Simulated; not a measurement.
# How does a perpendicular field change the gap of a stack? blue phosphorene 4 layers, AA'; 1T-PtSSe bilayer, AA; and others

A field along the normal shifts the electron levels of the layers of a stack against each other, which can narrow the gap. How much does it do so in these stacks?

Set-up. Plane waves with PAW datasets (the program's set soft_2), functional as listed. Cell and atoms are relaxed without field and then held; the field is the one outside the slab, along the direction from the lower to the upper layer, with a dipole correction. It raises electron energies on the upper side; 18 Å of vacuum. The vacuum step is the upper level less the lower, without field. Each gap is the smaller of those found on the symmetry path and on the k-mesh.

The runs side by side:

```tsv
stack	functional	outer atoms apart (Å)	vacuum step (eV)	gap, no field (eV)	largest field (V/Å)	gap there (eV)	mean slope (eV per V/Å)
blue phosphorene 4 layers, AA'	PBE-D3(BJ)	16.7	0.00	1.15	0.3	0.47	−2.26
H-GaAs-H chair bilayer, AA	PBE-D3(BJ)	8.7	+2.29	0.76	0.35	0.35	−1.17
H-type WSSe bilayer, 3R (AB)	PBE-D4	9.5	+1.31	1.07	0.3	0.87	−0.67
H-type MoTe2 3 layers, AA'	PBE-D3(BJ)	17.3	0.00	0.73	0.4	0.57	−0.39
puckered GeSe bilayer, AB	PBE-D3(BJ)	8.1	0.00	1.15	0.4	1.03	−0.30
puckered SnSe 3 layers, AB	PBE-D3(BJ)	14.4	0.00	0.65	0.4	0.59	−0.15
1T-PtSSe bilayer, AA	PBE-D3(BJ)	7.4	+1.10	0.35	0.3	0.31	−0.12
```

**Answer.** The mean slope runs from −2.26 (blue phosphorene 4 layers, AA') to −0.12 eV per V/Å (1T-PtSSe bilayer, AA). The gap changes in every stack. Unscreened, electron energies at the outer atoms would part by the field times their distance, 16.7 eV per V/Å for blue phosphorene 4 layers, AA'; its mean slope is 13 % of that, as the stack screens the field and band edges need not sit on the outer layers.

What the numbers leave out: The change need not be linear, and the largest fields differ between rows. Functionals are mixed. Spin-orbit coupling is left out; slopes are formed before rounding. Magnetic stacks, RPBE runs, gaps under 0.3 eV, affinities under 2.5 eV (where a strong field can spill charge into the vacuum) and elements from Hg on are not in this series. A stack with a vacuum step answers the two signs of the field differently. The table is a selection: not every member that was run is listed.

Wall times in the study that this comes from, which may hold more runs than are used here, on shared hosts:

| run | level | formula | atoms | k-mesh | cutoff | hardware | runs | wall time |
| --- | --- | --- | --- | --- | --- | --- | --- | --- |
| cell relaxation | PBE-D3(BJ) | P | 8 | 12×12×1 | 420 eV | 2 threads of Arm Neoverse N1 | 1 | 5.5 min |
| SCF, bands and DOS | PBE-D3(BJ) | P | 8 | 18×18×1 | 420 eV | 2 threads of Arm Neoverse N1 | 1 | 57 s |
| SCF and bands | PBE-D3(BJ) | P | 8 | 18×18×1 | 420 eV | 2 threads of Arm Neoverse N1 | 4 | 56 to 57 s each |
| cell relaxation | PBE-D3(BJ) | GaAsH2; Te2Mo | 8 to 9 | 12×12×1 | 420 eV | 4 threads of Arm Neoverse V2 | 2 | 2 to 5.1 min each |
| SCF, bands and DOS | PBE-D3(BJ) | GaAsH2; Te2Mo | 8 to 9 | 12×12×1 to 18×18×1 | 420 eV | 4 threads of Arm Neoverse V2 | 3 | 39 to 73 s each |
| SCF and bands | PBE-D3(BJ) | GaAsH2; Te2Mo | 8 to 9 | 12×12×1 to 18×18×1 | 420 eV | 4 threads of Arm Neoverse V2 | 14 | 15 to 85 s each |
| relaxation of atoms | PBE-D3(BJ) | GaAsH2 | 8 | 12×12×1 | 420 eV | 4 threads of Arm Neoverse V2 | 2 | 20 to 22 s each |
| SCF and bands | PBE, spin-orbit | GaAsH2 | 8 | 12×12×1 | 420 eV | 4 threads of Arm Neoverse V2 | 2 | 97 s each |
| cell relaxation | PBE-D4 | WSeS | 6 | 12×12×1 | 420 eV | 4 threads of Arm Neoverse V1 | 1 | 1.7 min |
| SCF, bands and DOS | PBE-D4 | WSeS | 6 | 18×18×1 | 420 eV | 4 threads of Arm Neoverse V1 | 2 | 36 to 39 s each |
| SCF and bands | PBE-D4 | WSeS | 6 | 18×18×1 | 420 eV | 4 threads of Arm Neoverse V1 | 4 | 25 to 26 s each |
| SCF | LDA | WSeS | 6 | 6×6×1 | 420 eV | 4 threads of Arm Neoverse V1 | 2 | 3.7 s each |
| SCF | PBE | WSeS | 6 | 6×6×1 | 420 eV | 4 threads of Arm Neoverse V1 | 2 | 3.6 s each |
| SCF | r2SCAN | WSeS | 6 | 6×6×1 | 500 eV | 4 threads of Arm Neoverse V1 | 2 | 8.3 to 9.1 s each |
| SCF | HSE06 | WSeS | 6 | 6×6×1 | 420 eV | 4 threads of Arm Neoverse V1 | 2 | 43 s each |
| cell relaxation | PBE-D3(BJ) | GeSe; SnSe | 8 to 12 | 8×8×1 | 420 eV | 4 threads of Arm Neoverse V1 | 2 | 6.7 to 19 min each |
| SCF, bands and DOS | PBE-D3(BJ) | GeSe; SnSe | 8 to 12 | 10×10×1 to 10×12×1 | 420 eV | 4 threads of Arm Neoverse V1 | 2 | 98 s to 3.8 min each |
| SCF and bands | PBE-D3(BJ) | GeSe; SnSe | 8 to 12 | 10×10×1 to 10×12×1 | 420 eV | 4 threads of Arm Neoverse V1 | 20 | 1.7 to 4.5 min each |
| cell relaxation | PBE-D3(BJ) | PtSeS | 6 | 12×12×1 | 420 eV | 4 threads of Intel Xeon at 2.50GHz (Skylake/Cascade Lake) | 1 | 4 min |
| SCF, bands and DOS | PBE-D3(BJ) | PtSeS | 6 | 18×18×1 | 420 eV | 4 threads of Intel Xeon at 2.50GHz (Skylake/Cascade Lake) | 1 | 51 s |
| SCF and bands | PBE-D3(BJ) | PtSeS | 6 | 18×18×1 | 420 eV | 4 threads of Intel Xeon at 2.50GHz (Skylake/Cascade Lake) | 4 | 48 to 52 s each |

[Logs are printed without paths, hosts, clocks, repeated set-up lines and the standing remarks that a program may print on its own settings, such as how far it seeks lower states.]
